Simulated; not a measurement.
# 1T-MgBr2 monolayer in a perpendicular field, part 4 of 4

Wanted: the out-of-plane response of the 1T-MgBr2 monolayer. A positive field points along +c.

Plane-wave DFT, PBEsol-D3(BJ), built-in PAW (set soft_1); PAW set soft_1 (the session's first sound run).

So far. Step 12 (Response, atoms relaxed): The induced dipole is that of a conductor 4.77 Å thick. Step 13 (With spin-orbit coupling): The gap is 4.76 eV, with the valence edge 7.07 eV and the conduction edge 2.31 eV under the upper vacuum level.

## (14) With spin-orbit coupling, field 0.2 V/Å

Level of this step: plane-wave DFT, PBE, fully relativistic PAW with spin-orbit coupling; PAW set soft_1.

The same in a field along the normal.

Input file input.yaml:

```yaml
crystal:
  lattice:
    - [3.7735081321, 0.0, 0.0]
    - [-1.8867540661, 3.2679539038, 0.0]
    - [0.0, 0.0, 21.0284470447]
  atoms:
    - { symbol: Br, position: [0.6666666667, 0.3333333333, 0.427991662] }
    - { symbol: Mg, position: [0.0, 0.0, 0.5] }
    - { symbol: Br, position: [0.3333333333, 0.6666666667, 0.572008338] }
kpoints:
  mp_grid: { grid: [12, 12, 1] }
  band_path: { path: [[0, 0, 0], [0.12, 0, 0]], npoints: 24 }
hamiltonian:
  xc: pbe
  pseudopotentials: { kind: paw_fr, paw: { folder: soft_1 } }
magnetization:
  noncollinear: true
  spin_orbit: true
scf:
  occupations: { method: fermi_dirac, width: 0.02585 }
  convergence: { dr2_threshold: 1.0e-09 }
efield:
  axis: 3
  dipole_correction: true
  ramp_position: 0.9477
  ramp_width: 0.1046
  amplitude: 0.2
output:
  write_potential: true
  write_density: true
  volumetric_format: npy
```

Started as:

```
dft run input.yaml --threads 4 --pin off --max-ram 6144MiB --backend cpu --events-out ev --progress --plain --runs-dir out
```

Numbers of over 12 decimals in the logs are rounded to 6 here.

What it wrote:

```text
[...]
Crystal: 3 atoms, lattice volume = 259.315 Å³
Basis set: ecut = 420 eV, 5099 PW (Γ)
Bands: 32, of which v1, the nominal top of the filled ones, is band 24 counted from 1 (23 counted from 0)
Symmetry: 6 space group operations + 6 with time reversal
k-points: 19 of 144 (time reversal used)
[...]
k-point 1: bands = [... 20 lower, -4.4019, -4.3897, -4.1458, -4.1444, 0.9730, 0.9776, 2.1113, 2.1177, ... 4 higher]
  k-point 2: bands = [... 20 lower, -4.6568, -4.6238, -4.2624, -4.2592, 1.5566, 1.5658, 2.4251, 2.4312, ... 4 higher]
  k-point 18: bands = [... 20 lower, -5.0463, -4.9654, -4.9565, -4.8925, 2.2091, 2.2103, 3.7909, 3.8190, ... 4 higher]
[key lines of the parts left out:]
SCF converged after 9 iterations
Magnetization: |M| = 0.0000 μB,  M = (+0.0000, +0.0000, +0.0000) μB
Free energy (F): -7495.439211 eV
Fermi energy:    -1.666379 eV
Dipole field:    D = 0.042079 V/Å  (p = 0.060302 e·Å, saw-weighted, corrected)
```

Elapsed: 16 s, on 4 threads of Intel Xeon Platinum 8488C (Sapphire Rapids), shared host; peak memory 1.1 GiB; 59 s of CPU time.

This step gave:

- gap on the k-mesh: 4.735 eV
- dipole along the normal: 0.06030 e·Å
- gap along the path: 4.735 eV
- smallest direct gap along the path: 4.735 eV
- gap, the smaller of path and mesh: 4.735 eV

The dipole is 0.0603 e·Å, and the gap 4.735 eV.

## (15) A changed input

This step: plane-wave DFT, PBEsol-D3(BJ), built-in PAW (set soft_1), but for the change named below.

A run with a changed input: it repeats the earlier run at 0.1 V/Å with scf.occupations.width from 0.02585 to 0.025 and hamiltonian.dispersion from d3bj to d3bjatm.

input.yaml, the sections that differ from step 14:

```yaml
kpoints:
  mp_grid: { grid: [12, 12, 1] }
  band_path:
    path: [[0, 0, 0], [0.5, 0, 0], [0.33333333, 0.33333333, 0], [0, 0, 0]]
    npoints: 16
hamiltonian:
  xc: pbesol
  dispersion: d3bjatm
  pseudopotentials: { kind: paw, paw: { folder: soft_1 }, xc_functional: pbe }
scf:
  occupations: { method: fermi_dirac, width: 0.025 }
  convergence: { dr2_threshold: 1.0e-10 }
efield:
  axis: 3
  dipole_correction: true
  ramp_position: 0.9477
  ramp_width: 0.1046
  amplitude: 0.1
# crystal, output: as in step 14
# magnetization: removed
```

What it wrote:

```text
[...]
Crystal: 3 atoms, lattice volume = 259.315 Å³
Basis set: ecut = 420 eV, 5099 PW (Γ)
Bands: 16, of which v1, the nominal top of the filled ones, is band 12 counted from 1 (11 counted from 0)
Symmetry: 6 space group operations
k-points: 19 of 144 (time reversal used)
[...]
SCF iter  10: F=-7389.983575 eV  HF=-7389.983575 eV  |F-HF|=1.18e-11  |Δ(HF+E_count)|=    0.00e0  Δρ=1.17e-7  dr2=4.87e-11  ethr=1.00e-12  p=0.030 e·Å  D=2.10e-2 V/Å  ΔV_dip=-0.44 eV  dr2_dipole=2.07e-12  V_vac-E_F(+/−)=5.48/4.10 eV  ⟨swp⟩=5.4  Hψ=1099  notcnv=0
SCF 1 converged in 10 iterations: F = -7389.983575 eV  dr2 = 4.87e-11
[...]
SCF converged after 10 iterations
Free energy (F): -7389.983575 eV
[...]
Internal energy: -7389.983575 eV  (E = F + TS)
E sigma→0 (E₀):  -7389.983575 eV
Fermi energy:    -1.810273 eV
Dipole field:    D = 0.021041 V/Å  (p = 0.030153 e·Å, saw-weighted, corrected)
Work function:   not extracted (applied field tilts the vacuum); planar V_es + V_field profile in the machine report
[...]
--- Band table (eV; the first three rows and the last of 19) ---
  k-point 0: bands = [... 8 lower, -4.5911, -4.5911, -4.2583, -4.2583, 0.6016, 1.7131, 2.5086, 3.0551]
  k-point 1: bands = [... 8 lower, -4.7119, -4.6638, -4.5023, -4.2842, 0.8899, 2.0179, 2.6025, 3.1262]
  k-point 2: bands = [... 8 lower, -5.0611, -4.8407, -4.7418, -4.3668, 1.4988, 2.5240, 2.8846, 3.3069]
  k-point 18: bands = [... 8 lower, -6.7721, -6.1697, -5.0445, -5.0093, 2.1335, 3.7103, 3.7309, 5.3602]
```

The job ended after 3.5 s (4 threads; peak memory 0.47 GiB).

This step gave:

| Property | Result |
| --- | --- |
| gap on the k-mesh | 4.860 eV |
| dipole along the normal | 0.03015 e·Å |
| gap along the path | 4.860 eV |
| smallest direct gap along the path | 4.860 eV |
| gap, the smaller of path and mesh | 4.860 eV |

The electronic bands at the labelled points (eV, zero at the Fermi level of the run, which the smearing sets inside the gap):

```
  point  band 9  band 10  band 11  band 12  band 13  band 14  band 15  band 16
      Γ   -2.78    -2.78    -2.45    -2.45     2.41     3.52     4.32     4.87
halfway   -3.75    -3.24    -2.95    -2.68     3.71     4.24     4.96     5.43
      M   -3.80    -3.60    -3.16    -2.93     2.98     4.22     4.65     6.06
halfway   -4.28    -3.90    -3.27    -3.09     3.61     5.01     5.27     6.26
      K   -4.96    -4.36    -3.23    -3.20     3.94     5.52     5.54     7.17
halfway   -4.10    -3.27    -3.13    -2.86     4.11     4.78     5.00     5.79
      Γ   -2.78    -2.78    -2.45    -2.45     2.41     3.52     4.32     4.87
```

The electronic bands as a text plot (rows in eV, shown from -6.0 to 4.9 only):

```
    4.6 |+  +++++        +++++++++                  +++++++++   +
    4.2 |+++ +++++++++++++++++++               ++++++++   +++++++
    3.7 |++++    +++++             ++++++++++++        ++    ++++
    3.3 |      ++     ++++     ++++                      +++
    2.8 |   +++           +++++                             +++
    2.4 |+++                                                   ++
    1.9 |
    1.5 |
    1.0 |
    0.6 |
    0.1 |
   -0.3 |
   -0.8 |
   -1.2 |
   -1.7 |
   -2.1 |
   -2.6 |***************                               **********
   -3.0 |********************************************************
   -3.5 |   ******* ***********     ***   **********     ****
   -4.0 |       *  ********************      ***    ******
   -4.4 |        ***               **  ******  ********
   -4.9 |           ****             ***************
   -5.3 |*************  ********************     ****************
   -5.8 |             *****************     *****
         Γ                   M           K                      Γ
```

```
                               quantity  this run  earlier run  difference
          dipole along the normal (e·Å)   0.03015      0.03015      1.5e-8
                gap along the path (eV)     4.860        4.860    -8.9e-16
smallest direct gap along the path (eV)     4.860        4.860    -8.9e-16
                 gap on the k-mesh (eV)     4.860        4.860     -2.4e-8
```

Nothing in the table moves by 0.01 in its unit (for the dipole 0.5 % and 5e-5 e·Å).

## (16) Varying the input: basis.xc_grid = 2

This step: plane-wave DFT, PBEsol-D3(BJ), built-in PAW (set soft_1).

Another changed input: it repeats the earlier run at 0.1 V/Å with basis.xc_grid to 2.

input.yaml: that of step 15 with these lines changed.

```diff
@@ -16,6 +16,6 @@
   xc: pbesol
-  dispersion: d3bjatm
+  dispersion: d3bj
   pseudopotentials: { kind: paw, paw: { folder: soft_1 }, xc_functional: pbe }
 scf:
-  occupations: { method: fermi_dirac, width: 0.025 }
+  occupations: { method: fermi_dirac, width: 0.02585 }
   convergence: { dr2_threshold: 1.0e-10 }
@@ -31 +31,3 @@
   volumetric_format: npy
+basis:
+  xc_grid: 2
```

What it wrote:

```text
[...]
Crystal: 3 atoms, lattice volume = 259.315 Å³
Basis set: ecut = 420 eV, 5099 PW (Γ), exchange–correlation on 54×54×288 points (8 copies of the dense FFT grid, shifted against one another)
Bands: 16, of which v1, the nominal top of the filled ones, is band 12 counted from 1 (11 counted from 0)
Symmetry: 6 space group operations
k-points: 19 of 144 (time reversal used)
[...]
SCF iter  10: F=-7389.990023 eV  HF=-7389.990023 eV  |F-HF|=1.46e-11  |Δ(HF+E_count)|=  3.64e-12  Δρ=1.18e-7  dr2=4.71e-11  ethr=1.00e-12  p=0.030 e·Å  D=2.10e-2 V/Å  ΔV_dip=-0.44 eV  dr2_dipole=2.05e-12  V_vac-E_F(+/−)=5.48/4.10 eV  ⟨swp⟩=4.9  Hψ=1093  notcnv=0
SCF 1 converged in 10 iterations: F = -7389.990023 eV  dr2 = 4.71e-11
[...]
SCF converged after 10 iterations
Free energy (F): -7389.990023 eV
[...]
Internal energy: -7389.990023 eV  (E = F + TS)
E sigma→0 (E₀):  -7389.990023 eV
Fermi energy:    -1.809437 eV
Dipole field:    D = 0.021041 V/Å  (p = 0.030153 e·Å, saw-weighted, corrected)
Work function:   not extracted (applied field tilts the vacuum); planar V_es + V_field profile in the machine report
[...]
--- Band table (eV; the first three rows and the last of 19) ---
  k-point 0: bands = [... 8 lower, -4.5911, -4.5911, -4.2583, -4.2583, 0.6015, 1.7130, 2.5161, 3.0640]
  k-point 1: bands = [... 8 lower, -4.7119, -4.6638, -4.5023, -4.2842, 0.8898, 2.0179, 2.6096, 3.1345]
  k-point 2: bands = [... 8 lower, -5.0611, -4.8407, -4.7418, -4.3669, 1.4987, 2.5242, 2.8894, 3.3120]
  k-point 18: bands = [... 8 lower, -6.7722, -6.1697, -5.0445, -5.0093, 2.1335, 3.7103, 3.7308, 5.3601]
```

Elapsed: 3.5 s, on 4 threads; peak memory 0.5 GiB.

Electronic bands along the path, in eV, zero at the Fermi level of the run, which the smearing sets inside the gap:

```
  point  band 9  band 10  band 11  band 12  band 13  band 14  band 15  band 16
      Γ   -2.78    -2.78    -2.45    -2.45     2.41     3.52     4.33     4.87
halfway   -3.75    -3.24    -2.95    -2.68     3.71     4.24     4.97     5.43
      M   -3.80    -3.60    -3.17    -2.93     2.98     4.22     4.65     6.05
halfway   -4.28    -3.90    -3.27    -3.09     3.61     5.01     5.27     6.26
      K   -4.96    -4.36    -3.23    -3.20     3.94     5.52     5.54     7.17
halfway   -4.10    -3.27    -3.13    -2.86     4.11     4.78     5.00     5.80
      Γ   -2.78    -2.78    -2.45    -2.45     2.41     3.52     4.33     4.87
```

The electronic bands as a text plot (rows in eV, shown from -6.0 to 4.9 only):

```
    4.6 |+  +++++        ++++++++++                 +++++++++   +
    4.2 |+++ +++++++++++++++++++               +++++++    +++++++
    3.7 |++++    +++++             ++++++++++++       +++    ++++
    3.3 |      ++     ++++     ++++                      +++
    2.8 |   +++           +++++                             +++
    2.4 |+++                                                   ++
    1.9 |
    1.5 |
    1.0 |
    0.6 |
    0.1 |
   -0.3 |
   -0.8 |
   -1.2 |
   -1.7 |
   -2.1 |
   -2.6 |***************                               **********
   -3.0 |********************************************************
   -3.5 |   *** *** ***********     ***   **********     ****
   -4.0 |      **  ********************      ***    ******
   -4.4 |        ***               **  ******  ********
   -4.9 |           ****             ***************
   -5.3 |*************  ********************     ****************
   -5.8 |             *****************     *****
         Γ                   M           K                      Γ
```

```
                               quantity  this run  earlier run  difference
          dipole along the normal (e·Å)   0.03015      0.03015     -6.3e-7
                gap along the path (eV)     4.860        4.860     -8.5e-5
smallest direct gap along the path (eV)     4.860        4.860     -8.5e-5
                 gap on the k-mesh (eV)     4.860        4.860     -8.5e-5
```

Nothing in the table moves by 0.01 in its unit (for the dipole 0.5 % and 5e-5 e·Å).

## (17) Outcome

```yaml
gap_without_field: 4.87 eV
ionisation_energy_upper_face: 7.27 eV
electron_affinity_upper_face: 2.41 eV
equivalent_conductor_thickness_atoms_held: 4.42 Å
equivalent_conductor_thickness_atoms_relaxed: 4.77 Å
```

The induced dipole equals that of a perfect conductor 4.42 Å thick, while the outer atoms lie 3.03 Å apart; an out-of-plane ε follows only once a thickness t is chosen, by 1 − 1/ε = 4.42 Å / t. The gap goes from 4.87 eV to 4.79 eV at 0.35 V/Å. In a field the lowest empty level of a wide-gap layer can be a state in the vacuum, whose place depends on the cell. Letting the atoms follow the field adds 0.35 Å to the equivalent conductor thickness: the ionic part of the response. Semilocal functionals give gaps that are too small, and excitons are not included. The field series itself is without spin-orbit coupling. With this functional, D3(BJ) tends to leave the relaxed cell short of measured lattice constants, by some per cent.

[Logs are printed without paths, hosts, clocks, repeated set-up lines and the standing remarks that a program may print on its own settings, such as how far it seeks lower states.]

[Hosts, paths, dates, database ids (printed as entryN), source tags and the programs' standing remarks are cut or masked in the printed files.]

[Maps of the electrostatic potential energy from the program leave out the sawtooth potential of an applied field or a dipole correction, so their vacuum need not be flat; planar profiles and work functions include it.]
